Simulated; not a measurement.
# 1T-ZrS2 bilayer (AA) in a perpendicular field, part 3 of 4

What dipole does a perpendicular field induce in the 1T-ZrS2 bilayer (AA), and does the gap follow? A positive field points along +c.

Plane-wave DFT, RPBE-D3(BJ), built-in PAW (the session's first sound run).

So far, gap along the path (eV): step 3 (single point, field 0) 0.313; step 4 (field 0.1 V/Å) 0.309; step 5 (field -0.1 V/Å) 0.309; step 6 (field 0.5 V/Å) 0.231; step 7 (field -0.3 V/Å) 0.279.

**8. Response, atoms held**

This step: plane-wave DFT, RPBE-D3(BJ), built-in PAW; response to a field along the normal, atoms held.

The dipoles give the slope, and the difference of two potentials shows where the field is screened.

This step gave:

| Property | Result |
| --- | --- |
| equivalent conductor thickness p/(ε₀AE) | 9.864 Å |
| distance between the outer atoms | 8.366 Å |

Table of dipole of the cell by applied field:

```
applied field (V/Å)  dipole of the cell (e·Å)
             -0.300                    -0.167
             -0.100                   -0.0556
              0.000                    1.4e-6
              0.100                    0.0556
              0.500                     0.278
```

Local field over the applied field, running mean. From the potentials at -0.1 and 0.1 V/Å; running mean over 2.5 Å. Local field over applied field against z:

```
z (Å)  local field over applied field
  4.5                           0.999
  5.0                           0.997
  5.5                           0.992
  6.0                           0.977
  6.5                           0.934
  7.0                           0.839
  7.5                           0.683
  8.0                           0.504
  8.5                           0.325
  9.0                           0.175
  9.5                          0.0841
 10.0                          0.0502
 10.5                          0.0380
 11.0                          0.0401
 11.5                          0.0548
 12.0                          0.0840
 12.5                           0.115
 13.0                           0.128
 13.5                           0.127
 14.0                           0.108
 14.5                          0.0749
 15.0                          0.0495
 15.5                          0.0382
 16.0                          0.0400
 16.5                          0.0559
 17.0                           0.102
 17.5                           0.210
 18.0                           0.372
 18.5                           0.552
 19.0                           0.729
 19.5                           0.872
 20.0                           0.950
 20.5                           0.982
 21.0                           0.994
 21.5                           0.998
 22.0                           0.999
```

Electrons, planar mean, per unit field. The induced electron density by z:

z (Å), induced electron density (e/Å³ per V/Å) and a bar from the least value:
```
      4.5    0.00000 ##############
      5.0    0.00001 ##############
      5.5    0.00003 ##############
      6.0    0.00011 ###############
      6.5    0.00031 ################
      7.0    0.00084 ##################
      7.5    0.00213 #######################
      8.0    0.00382 ##############################
      8.5    0.00273 ##########################
      9.0    0.00051 ################
      9.5    0.00046 ################
     10.0   -0.00065 ############
     10.5    0.00006 ###############
     11.0    0.00056 #################
     11.5   -0.00010 ##############
     12.0   -0.00034 #############
     12.5   -0.00133 #########
     13.0   -0.00075 ###########
     13.5    0.00118 ###################
     14.0    0.00103 ###################
     14.5    0.00032 ################
     15.0   -0.00014 ##############
     15.5   -0.00048 ############
     16.0    0.00019 ###############
     16.5    0.00046 ################
     17.0   -0.00063 ############
     17.5   -0.00074 ###########
     18.0   -0.00344 
     18.5   -0.00348 
     19.0   -0.00168 #######
     19.5   -0.00064 ############
     20.0   -0.00024 #############
     20.5   -0.00008 ##############
     21.0   -0.00002 ##############
     21.5   -0.00001 ##############
     22.0    0.00000 ##############
```

The smaller of the gaps on the path and on the k-mesh, counted as 0 under 0.03 eV. The gap by applied field:

```
applied field (V/Å)  gap (eV)
             -0.300     0.279
             -0.100     0.309
              0.000     0.313
              0.100     0.309
              0.500     0.231
```

By hand: between -0.1 and 0.1 V/Å the dipole changes by 0.1112 e·Å, a slope of 0.5558 e·Å²/V. A perfect conductor of thickness t has p = ε₀AEt, so t = 180.95 × 0.5558 / 10.196 = 9.86 Å (e/ε₀ = 180.95 V·Å, A in Å²).

The induced dipole is that of a conductor 9.86 Å thick.

**9. Field on, atoms free, field 0.1 V/Å**

This step: plane-wave DFT, RPBE-D3(BJ), built-in PAW.

Now the atoms may follow the field. A weak field makes forces of meV/Å to tens of meV/Å, so the force tolerance is set well below the usual one.

Contents of input.yaml:

```yaml
crystal:
  lattice:
    - [3.4312310503, 0.0, 0.0]
    - [-1.7156155252, 2.9715332558, 0.0]
    - [0.0, 0.0, 26.3655052005]
  atoms:
    - { symbol: S, position: [0.6666666667, 0.3333333333, 0.3413551127] }
    - { symbol: Zr, position: [0.0, 0.0, 0.3988736515] }
    - { symbol: S, position: [0.3333333333, 0.6666666667, 0.456231214] }
    - { symbol: S, position: [0.6666666667, 0.3333333333, 0.543768786] }
    - { symbol: Zr, position: [0.0, 0.0, 0.6011263485] }
    - { symbol: S, position: [0.3333333333, 0.6666666667, 0.6586448873] }
kpoints:
  mp_grid: { grid: [12, 12, 1] }
hamiltonian:
  xc: rpbe
  dispersion: d3bj
scf:
  occupations: { method: fermi_dirac, width: 0.05 }
  convergence: { dr2_threshold: 1.0e-10 }
efield:
  axis: 3
  dipole_correction: true
  ramp_position: 0.97
  ramp_width: 0.06
  amplitude: 0.1
relax:
  f_tol: 0.001
  max_steps: 60
output:
  write_potential: true
  write_density: true
  volumetric_format: npy
```

Command:

```sh
$ dft run input.yaml --threads 4 --pin off --max-ram 6144MiB --backend cpu --events-out ev --progress --plain --runs-dir out
```

Numbers of over 12 decimals in the logs are rounded to 6 here.

The program printed:

```text
[...]
Crystal: 6 atoms, lattice volume = 268.823 Å³
Basis set: ecut = 420 eV, 5261 PW (Γ), exchange–correlation on 48×48×360 points (8 copies of the dense FFT grid, shifted against one another)
Bands: 30, of which v1, the nominal top of the filled ones, is band 24 counted from 1 (23 counted from 0)
Symmetry: 6 space group operations
k-points: 19 of 144 (time reversal used)
[...]
SCF iter   1: F=—  HF=-12024.238580 eV  |F-HF|=—  |Δ(HF+E_count)|=         —  Δρ=3.35e-2  dr2=4.42e0  ethr=3.10e-3  p=0.059 e·Å  D=3.99e-2 V/Å  ΔV_dip=-1.05 eV  dr2_dipole=4.89e-4  V_vac-E_F(+/−)=8.15/6.81 eV  ⟨swp⟩=8.6  Hψ=3078  notcnv=0
[...]
SCF iter  14: F=-12022.897716 eV  HF=-12022.897716 eV  |F-HF|=3.09e-11  |Δ(HF+E_count)|=  2.22e-10  Δρ=7.18e-8  dr2=5.14e-11  ethr=1.00e-12  p=0.056 e·Å  D=3.75e-2 V/Å  ΔV_dip=-0.99 eV  dr2_dipole=5.68e-13  V_vac-E_F(+/−)=6.39/4.98 eV  ⟨swp⟩=6.0  Hψ=3419  notcnv=0
SCF 1 converged in 14 iterations: F = -12022.897716 eV  dr2 = 5.14e-11
[...]
relax step   1: F+E_penalty+E_count = -12022.89771642 eV  Δ(F+E_penalty+E_count) = +0.000e0 eV  max|allowed force component| = 3.077e-2 eV/Å  Δτ_max = 0.0000 Å  (14 SCF iters, accepted)
[...]
SCF iter  10: F=-12022.897750 eV  HF=-12022.897750 eV  |F-HF|=1.64e-11  |Δ(HF+E_count)|=  1.46e-10  Δρ=1.88e-7  dr2=5.13e-11  ethr=1.00e-12  p=0.057 e·Å  D=3.83e-2 V/Å  ΔV_dip=-1.01 eV  dr2_dipole=1.63e-13  V_vac-E_F(+/−)=6.38/4.99 eV  ⟨swp⟩=5.9  Hψ=3495  notcnv=0
SCF 2 converged in 10 iterations: F = -12022.897750 eV  dr2 = 5.13e-11
relax step   2: F+E_penalty+E_count = -12022.89774976 eV  Δ(F+E_penalty+E_count) = -3.334e-5 eV  max|allowed force component| = 1.331e-2 eV/Å  Δτ_max = 0.0017 Å  (10 SCF iters, accepted)
SCF iter   1: F=—  HF=-12022.898019 eV  |F-HF|=—  |Δ(HF+E_count)|=         —  Δρ=3.19e-5  dr2=1.12e-5  ethr=3.94e-7  p=0.057 e·Å  D=3.83e-2 V/Å  ΔV_dip=-1.01 eV  dr2_dipole=5.35e-6  V_vac-E_F(+/−)=6.38/4.99 eV  ⟨swp⟩=2.2  Hψ=1001  notcnv=0  defer=14
[...]
SCF iter  10: F=-12022.897759 eV  HF=-12022.897759 eV  |F-HF|=1.27e-11  |Δ(HF+E_count)|=  3.27e-11  Δρ=6.64e-8  dr2=7.81e-12  ethr=1.00e-12  p=0.056 e·Å  D=3.80e-2 V/Å  ΔV_dip=-1.00 eV  dr2_dipole=3.67e-14  V_vac-E_F(+/−)=6.38/4.99 eV  ⟨swp⟩=7.0  Hψ=2983  notcnv=0
SCF 3 converged in 10 iterations: F = -12022.897759 eV  dr2 = 7.81e-12
relax step   3: F+E_penalty+E_count = -12022.89775858 eV  Δ(F+E_penalty+E_count) = -8.825e-6 eV  max|allowed force component| = 4.072e-4 eV/Å  Δτ_max = 0.0008 Å  (10 SCF iters, accepted)
[...]
the band table was solved once a step of the walk had ended and its energy, with any forces and stress, was formed, with the checks that follow a solve (3004 applications of the Hamiltonian). They found nothing against the state; the energy, forces and stress were not computed again (output.eigenvalues in the input reference)
SCF converged after 10 iterations
Free energy (F): -12022.897759 eV
[...]
Internal energy: -12022.896944 eV  (E = F + TS)
E sigma→0 (E₀):  -12022.897351 eV
Entropy (-TS):   -0.000815 eV (-0.136 meV/atom)
Fermi energy:    0.939981 eV
Dipole field:    D = 0.038019 V/Å  (p = 0.056481 e·Å, saw-weighted, corrected)
Work function:   not extracted (applied field tilts the vacuum); planar V_es + V_field profile in the machine report
[...]
--- Forces (eV/Å), atoms counted from 1 ---
  atom   1  S      0.00000000     0.00000000    -0.00015858
  atom   2  Zr    -0.00000000    -0.00000000    -0.00021240
  atom   3  S     -0.00000000    -0.00000000     0.00005081
  atom   4  S      0.00000000     0.00000000     0.00040779
  atom   5  Zr     0.00000000     0.00000000    -0.00000733
  atom   6  S     -0.00000000    -0.00000000    -0.00007668
  max |Σ_I F_I| component: 3.61e-6 eV/Å
--- Band table (eV; the first three rows and the last of 19) ---
  k-point 0: bands = [... 20 lower, 0.5307, 0.5307, 0.8049, 0.8049, 2.3429, 2.3429, 2.4167, 2.4167, ... 2 higher]
  k-point 1: bands = [... 20 lower, 0.2406, 0.2688, 0.3654, 0.5716, 2.3587, 2.4248, 2.6374, 2.7144, ... 2 higher]
  k-point 2: bands = [... 20 lower, -0.4298, -0.1574, 0.1687, 0.2989, 2.1297, 2.1921, 3.2083, 3.2202, ... 2 higher]
  k-point 18: bands = [... 20 lower, -1.6410, -1.4927, -1.4917, -0.9856, 3.5660, 3.5737, 3.5744, 3.6522, ... 2 higher]
--- Relaxed structure (3 steps of the walk, 3 accepted, 0 SCFs on fresh bases) ---
  F+E_penalty+E_count = -12022.89775858 eV   max|allowed force component| = 4.072e-4 eV/Å
  atoms:
    - { symbol: S, position: [0.666667, 0.333333, 0.341324] }
    - { symbol: Zr, position: [0, 0, 0.398905] }
    - { symbol: S, position: [0.333333, 0.666667, 0.456221] }
    - { symbol: S, position: [0.666667, 0.333333, 0.543759] }
    - { symbol: Zr, position: [0, 0, 0.601163] }
    - { symbol: S, position: [0.333333, 0.666667, 0.658627] }
```

Wall time 20 s (4 threads of Arm Neoverse N1, shared host); peak memory 0.57 GiB.

No atom moved by 0.005 Å in the relaxation.

This step gave:

* energy at zero smearing: -12022.8974 eV
* dipole along the normal: 0.05648 e·Å

The relaxation took 3 steps and lowered the energy by 4.2e-5 eV; the largest force on the free atoms ends at 4.1e-4 eV/Å.

The dipole is 0.0565 e·Å, and the gap on the mesh 0.310 eV.

**10. Relaxing in the field, field -0.1 V/Å**

The opposite sign, again from the field-free geometry; the difference of the two cancels what relaxes without a field.

Changes to input.yaml since step 9:

```diff
@@ -25,3 +25,3 @@
   ramp_width: 0.06
-  amplitude: 0.1
+  amplitude: -0.1
 relax:
```

The program printed:

```text
[...]
Crystal: 6 atoms, lattice volume = 268.823 Å³
Basis set: ecut = 420 eV, 5261 PW (Γ), exchange–correlation on 48×48×360 points (8 copies of the dense FFT grid, shifted against one another)
Bands: 30, of which v1, the nominal top of the filled ones, is band 24 counted from 1 (23 counted from 0)
Symmetry: 6 space group operations
k-points: 19 of 144 (time reversal used)
[...]
F+E_penalty+E_count = -12022.89775858 eV   max|allowed force component| = 4.070e-4 eV/Å
  atoms:
    - { symbol: S, position: [0.666667, 0.333333, 0.341373] }
    - { symbol: Zr, position: [0, 0, 0.398837] }
    - { symbol: S, position: [0.333333, 0.666667, 0.456241] }
    - { symbol: S, position: [0.666667, 0.333333, 0.543779] }
    - { symbol: Zr, position: [0, 0, 0.601095] }
    - { symbol: S, position: [0.333333, 0.666667, 0.658676] }
[key lines of the parts left out:]
SCF converged after 10 iterations
Free energy (F): -12022.897759 eV
Fermi energy:    0.939981 eV
Dipole field:    D = -0.038019 V/Å  (p = -0.056481 e·Å, saw-weighted, corrected)
```

Wall time 19 s (4 threads); peak memory 0.57 GiB; 75 s of CPU time.

No atom moved by 0.005 Å in the relaxation.

This step gave:

```
dipole along the normal : -0.05648 e·Å
```

The relaxation took 3 steps and lowered the energy by 4.2e-5 eV; the largest force on the free atoms ends at 4.1e-4 eV/Å.

The dipole is -0.0565 e·Å, and the gap on the mesh 0.310 eV.

**11. Response, atoms relaxed**

This step: plane-wave DFT, RPBE-D3(BJ), built-in PAW; response to a field along the normal, atoms relaxed.

The same analysis on the two relaxed runs holds the ionic part too; their mesh is coarser, so small differences from the held value can come from that.

This step gave:

* equivalent conductor thickness p/(ε₀AE): 10.02 Å

The dipole of the cell by applied field:

```
applied field (V/Å)  dipole of the cell (e·Å)
            -0.1000                   -0.0565
             0.1000                    0.0565
```

Local field over the applied field, running mean. From the potentials at -0.1 and 0.1 V/Å; running mean over 2.5 Å. Table of local field over applied field by z:

```
z (Å)  local field over applied field
  4.5                           0.999
  5.0                           0.997
  5.5                           0.992
  6.0                           0.975
  6.5                           0.928
  7.0                           0.808
  7.5                           0.674
  8.0                           0.536
  8.5                           0.412
  9.0                           0.220
  9.5                          0.0463
 10.0                         -0.0470
 10.5                         -0.0557
 11.0                         -0.0811
 11.5                        -0.00607
 12.0                           0.120
 12.5                           0.179
 13.0                           0.167
 13.5                           0.171
 14.0                           0.174
 14.5                          0.0853
 15.0                         -0.0336
 15.5                         -0.0800
 16.0                         -0.0520
 16.5                         -0.0313
 17.0                          0.0825
 17.5                           0.275
 18.0                           0.450
 18.5                           0.571
 19.0                           0.708
 19.5                           0.850
 20.0                           0.945
 20.5                           0.981
 21.0                           0.994
 21.5                           0.998
 22.0                           0.999
```

The induced electron density oscillates, so the rows of the table below give means over windows of 2.78 Å about each position, cut where the curve ends. Its maxima inside the range that stand out by 2 % of the span (Å: e/Å³ per V/Å): 8.2: 0.00642, 11.1: 0.0116, 13.6: 0.00241, 16.4: 0.0133. Its minima: 10.0: -0.0133, 12.7: -0.00241, 15.2: -0.0116, 18.2: -0.00642.

Electrons, planar mean, per unit field. Induced electron density against z; means over each step:

```
z (Å)  induced electron density (e/Å³ per V/Å)
 5.49                                   1.2e-4
 8.27                                  0.00174
11.05                                   1.9e-4
13.83                                 -0.00127
16.61                                  0.00118
19.39                                 -0.00196
22.17                                  -1.1e-5
```

The induced dipole is that of a conductor 10.02 Å thick.

**12. With spin-orbit coupling, k-mesh 12×12×1**

This step: plane-wave DFT, PBE, fully relativistic PAW with spin-orbit coupling.

Heavy atoms split their bands by spin-orbit coupling, so this run uses fully relativistic files and two-component states.

input.yaml, the sections that differ from step 10:

```yaml
kpoints:
  mp_grid: { grid: [12, 12, 1] }
  band_path:
    path: [[0, 0, 0], [0.5, 0, 0], [0.33333333, 0.33333333, 0], [0, 0, 0]]
    npoints: 16
hamiltonian:
  xc: pbe
  pseudopotentials: { kind: paw_fr }
magnetization:
  noncollinear: true
  spin_orbit: true
scf:
  occupations: { method: fermi_dirac, width: 0.05 }
  convergence: { dr2_threshold: 1.0e-09 }
efield:
  axis: 3
  dipole_correction: true
  ramp_position: 0.97
  ramp_width: 0.06
  amplitude: 0
# crystal, output: as in step 10
# relax: removed
```

The program printed:

```text
[...]
non-collinear run that drives no moment, with spin-orbit: no starting moment large enough to seed its density (crystal.atoms[].spin), no starting occupations that ask for one, no magnetisation constraint and no magnetic field, so the semilocal B_xc is pinned to zero
Crystal: 6 atoms, lattice volume = 268.823 Å³
Basis set: ecut = 420 eV, 5261 PW (Γ)
Bands: 60, of which v1, the nominal top of the filled ones, is band 48 counted from 1 (47 counted from 0)
Symmetry: 6 space group operations + 6 with time reversal
k-points: 19 of 144 (time reversal used)
Projection manifold: j_resolved (fully-relativistic pseudo-atomic orbitals)
[...]
SCF iter   1: F=—  HF=-11987.400112 eV  |F-HF|=—  |Δ(HF+E_count)|=         —  Δρ=3.35e-2  dr2=4.46e0  dr2_m=0.00e0 (ungated)  ethr=3.10e-3  |M|=0.00e0 ∫|m|=0.00e0 μB  |m|>n=0.0e0 m-floor=0.0e0 τ_xc=0.0e0  β_m=0.30  p=0.000 e·Å  D=4.90e-14 V/Å  ΔV_dip=-0.00 eV  dr2_dipole=3.79e-8  V_vac-E_F(+/−)=7.58/7.58 eV  ⟨swp⟩=8.3  Hψ=6265  notcnv=0  defer=1
[...]
SCF iter  14: F=-11985.966508 eV  HF=-11985.966508 eV  |F-HF|=5.84e-10  |Δ(HF+E_count)|=  8.97e-10  Δρ=8.03e-7  dr2=7.96e-10  dr2_m=0.00e0 (ungated)  ethr=2.08e-12  |M|=0.00e0 ∫|m|=0.00e0 μB  |m|>n=0.0e0 m-floor=0.0e0 τ_xc=0.0e0  p=0.000 e·Å  D=2.41e-9 V/Å  ΔV_dip=-0.00 eV  dr2_dipole=1.39e-12  V_vac-E_F(+/−)=5.79/5.79 eV  ⟨swp⟩=11.6  Hψ=4809  notcnv=0
SCF 1 converged in 14 iterations: F = -11985.966508 eV  dr2 = 7.96e-10
[...]
SCF converged after 14 iterations
Magnetization: |M| = 0.0000 μB,  M = (+0.0000, +0.0000, +0.0000) μB
Absolute magnetization: 0.0000 μB (∫|m|)
  site 0: m = (+0.0000, +0.0000, +0.0000) μB, |m| = 0.0000 μB  (R = 1.03 Å)
  site 1: m = (+0.0000, +0.0000, +0.0000) μB, |m| = 0.0000 μB  (R = 1.03 Å)
  site 2: m = (+0.0000, +0.0000, +0.0000) μB, |m| = 0.0000 μB  (R = 1.03 Å)
  site 3: m = (+0.0000, +0.0000, +0.0000) μB, |m| = 0.0000 μB  (R = 1.03 Å)
  site 4: m = (+0.0000, +0.0000, +0.0000) μB, |m| = 0.0000 μB  (R = 1.03 Å)
  site 5: m = (+0.0000, +0.0000, +0.0000) μB, |m| = 0.0000 μB  (R = 1.03 Å)
Free energy (F): -11985.966508 eV
[...]
Internal energy: -11985.965362 eV  (E = F + TS)
E sigma→0 (E₀):  -11985.965935 eV
Entropy (-TS):   -0.001146 eV (-0.191 meV/atom)
Fermi energy:    0.860739 eV
Dipole field:    D = -0.000001 V/Å  (p = -0.000002 e·Å, saw-weighted, corrected)
Work function:   Φ+ = 5.7869 eV   Φ− = 5.7869 eV
[...]
--- Band table (eV; the first three rows and the last of 19) ---
  k-point 0: bands = [... 44 lower, 0.6982, 0.6982, 0.7813, 0.7813, 2.2446, 2.2446, 2.2464, 2.2464, ... 8 higher]
  k-point 1: bands = [... 44 lower, 0.2968, 0.2968, 0.5079, 0.5079, 2.2615, 2.2615, 2.3180, 2.3180, ... 8 higher]
  k-point 2: bands = [... 44 lower, 0.0857, 0.0857, 0.2362, 0.2362, 2.0310, 2.0310, 2.0834, 2.0834, ... 8 higher]
  k-point 18: bands = [... 44 lower, -1.5597, -1.5597, -1.0629, -1.0629, 3.4381, 3.4382, 3.4692, 3.4692, ... 8 higher]
```

Wall time 2.2 min (4 threads); peak memory 1.8 GiB.

This step gave:

```yaml
energy_at_zero_smearing: -11985.9659 eV
dipole_along_the_normal: -2.03e-6 e·Å
gap_along_the_path: 0.2286 eV
smallest_direct_gap_along_the_path: 1.111 eV
ionisation_energy_upper_face: 5.866 eV
electron_affinity_upper_face: 5.638 eV
gap_the_smaller_of_path_and_mesh: 0.2286 eV
```

The electronic bands at the labelled points (eV, zero at the Fermi level of the run, which the smearing sets inside the gap):

```
  point  band 45  band 46  band 47  band 48  band 49  band 50  band 51  band 52
      Γ    -0.16    -0.16    -0.08    -0.08     1.38     1.38     1.39     1.39
halfway    -1.03    -1.03    -0.83    -0.83     0.79     0.79     0.88     0.88
      M    -1.29    -1.29    -0.96    -0.96     0.15     0.15     0.33     0.33
halfway    -1.92    -1.92    -1.60    -1.60     1.11     1.11     1.44     1.44
      K    -2.42    -2.42    -1.92    -1.92     2.58     2.58     2.61     2.61
halfway    -1.25    -1.25    -1.05    -1.05     1.48     1.48     1.65     1.65
      Γ    -0.16    -0.16    -0.08    -0.08     1.38     1.38     1.39     1.39
```

The gap is 0.23 eV, with the valence edge 5.87 eV and the conduction edge 5.64 eV under the upper vacuum level.

(Part 3 of 4 ends here.)

[Logs are printed without paths, hosts, clocks, repeated set-up lines and the standing remarks that a program may print on its own settings, such as how far it seeks lower states.]

[Hosts, paths, dates, database ids (printed as entryN), source tags and the programs' standing remarks are cut or masked in the printed files.]

[Maps of the electrostatic potential energy from the program leave out the sawtooth potential of an applied field or a dipole correction, so their vacuum need not be flat; planar profiles and work functions include it.]
